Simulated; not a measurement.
Computed results, one entry a study.

### Y2VPb2, from a guessed structure to a relaxed one

Symmetry: Immm, No. 71, orthorhombic system. The conventional cell has a = 4.385 Å, b = 6.447 Å, c = 9.027 Å, α = 90.00°, β = 90.00°, γ = 90.00°. Nearest to Pb lie 2 V at 2.78 Å and 1 Pb at 3.03 Å and 6 Y at 3.16 to 3.25 Å. Nearest to Y lie 6 Pb at 3.16 to 3.25 Å and 2 V at 3.45 Å. Nearest to V lie 4 Pb at 2.78 Å and 4 Y at 3.45 Å. Farther neighbours are not listed.

```xyz
5
Lattice="-2.1923 3.2236 4.5136 2.1923 -3.2236 4.5136 2.1923 3.2236 -4.5136" Properties=species:S:1:pos:R:3 pbc="T T T"
Pb    0.0000    1.5164    4.5136
Pb    2.1923    1.7072    0.0000
Y     0.0000    3.2236    1.8529
Y     2.1923    0.0000    2.6607
V     0.0000    0.0000    0.0000
```

| Item | Value |
| --- | --- |
| method | DFT, PBEsol, plane-wave PAW, files of the set soft_1, scalar-relativistic, ferromagnetic start, cell and ions relaxed at zero pressure; PAW set soft_1 (and 1 further level or step) |
| program | unnamed code |
| settings of one run | cutoff 420 eV, 7×7×7 k-mesh, Fermi-Dirac occupations, smearing width 0.05 eV, collinear spin, PAW set soft 1, starting moments 0 0 0 0 2 μB |
| cost | 2 runs, 97 s in all on 4 threads of Intel Xeon Platinum 8259CL at 2.50GHz (Skylake/Cascade Lake), shared host (the runs of this entry) |
| notes | The run is spin-polarised, with a total moment of 2.88 μB a cell (absolute 3.43). Bands cross the Fermi level, so it is a metal or semimetal at this level. Spin-orbit coupling is left out, which can matter for elements this heavy. |
| space group, relaxed | Immm |
| conventional cell | a = 4.385, b = 6.447, c = 9.027 Å; α = 90.0°, β = 90.0°, γ = 90.0° |
| volume per atom | 25.52 Å³ (guess 26.42) |
| total moment | 2.88 μB in the cell of 5 atoms |

Y2VPb2 relaxes to Immm with a = 4.385, b = 6.447 and c = 9.027 Å. The guessed volume was 4 % too large.

[Logs are printed without paths, hosts, clocks, repeated set-up lines and the standing remarks that a program may print on its own settings, such as how far it seeks lower states.]

[Hosts, paths, dates, database ids (printed as entryN), source tags and the programs' standing remarks are cut or masked in the printed files.]
